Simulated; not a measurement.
# 2H-MoSSe bilayer, 2H (AA'): dipole of the cell against applied field, fitted and tested on a withheld row

System: 2H-MoSSe bilayer, 2H (AA'), 2 Se, 2 Mo and 2 S in the cell. Cell as run: a = 3.214, b = 3.214, c = 27.458 Å, angles 90.0, 90.0, 120.0°, 6 atoms. From the study “2H-MoSSe bilayer (2H stacking) in a perpendicular field”.

Method: plane-wave DFT, PBE-D3(BJ), built-in PAW; response to a field along the normal, atoms held. The program's warnings: xc potential rough in thin density. Semilocal functionals give gaps that are too small, and excitons are not included. Spin-orbit coupling is left out, which matters for the bands of elements this heavy.

The table, with one value held back:

```
applied field (V/Å)  dipole of the cell (e·Å)
               -0.4                   -0.2830
               -0.3                   -0.2296
               -0.2                   -0.1763
               -0.1                   -0.1229
              -0.05                   -0.0962
                  0                   -0.0695
               0.05                         ?
                0.1                   -0.0160
                0.2                    0.0375
                0.3                    0.0911
                0.4                    0.1448
```

What dipole of the cell should the row at applied field = 0.05 V/Å hold? Fit a suitable law to the other rows.

**Law.** In a weak field the induced dipole is proportional to the field, so the points should lie on a straight line whose intercept is the permanent dipole. In symbols, p = c0 + c1 F, with dipole of the cell in e·Å.

**Fit.** Least squares on 10 rows: the means are -0.005 for F and -0.07201 for the value; the sums about the means are Sxx = 0.60225 and Sxy = 0.32199. So c1 = Sxy/Sxx = 0.534644 and c0 = -0.07201 − c1 × (-0.005) = -0.069337.

```
applied field (V/Å)  computed       fit  computed − fit
               -0.4   -0.2830  -0.28319         0.00019
               -0.3   -0.2296  -0.22973         0.00013
               -0.2   -0.1763  -0.17627        -0.00003
               -0.1   -0.1229  -0.12280        -0.00010
              -0.05   -0.0962  -0.09607        -0.00013
                  0   -0.0695  -0.06934        -0.00016
                0.1   -0.0160  -0.01587        -0.00013
                0.2    0.0375   0.03759        -0.00009
                0.3    0.0911   0.09106         0.00004
                0.4    0.1448   0.14452         0.00028
```

The slope, 0.535 e Å²/V, is the response of the cell; times 14.40 eV Å it is a polarisability volume α of 7.7 Å³. Over the cell's area of 8.947 Å², 4πα/A = 10.8 Å, which in a slab model is d (1 − 1/ε).

**Prediction.** At applied field = 0.05 V/Å the law predicts -0.04260 e·Å. The computed value is -0.0427 e·Å, 0.00010 below the prediction. The row lies between fitted rows, so this is an interpolation. The miss is smaller than the rms residual of the fit, 0.00015.

Wall times in the study that this comes from, which may hold more runs than are used here (PBE-D3(BJ), MoSeS, 6 atoms, k-mesh 18×18×1, cutoff 420 eV), all on 4 threads of Intel Xeon at 2.50GHz (Skylake/Cascade Lake), shared host:

| run | runs | wall time |
| --- | --- | --- |
| SCF, bands and DOS | 1 | 38 s |
| SCF and bands | 10 | 36 to 44 s each |

[Logs are printed without paths, hosts, clocks, repeated set-up lines and the standing remarks that a program may print on its own settings, such as how far it seeks lower states.]

[Hosts, paths, dates, database ids (printed as entryN), source tags and the programs' standing remarks are cut or masked in the printed files.]

[Maps of the electrostatic potential energy from the program leave out the sawtooth potential of an applied field or a dipole correction, so their vacuum need not be flat; planar profiles and work functions include it.]
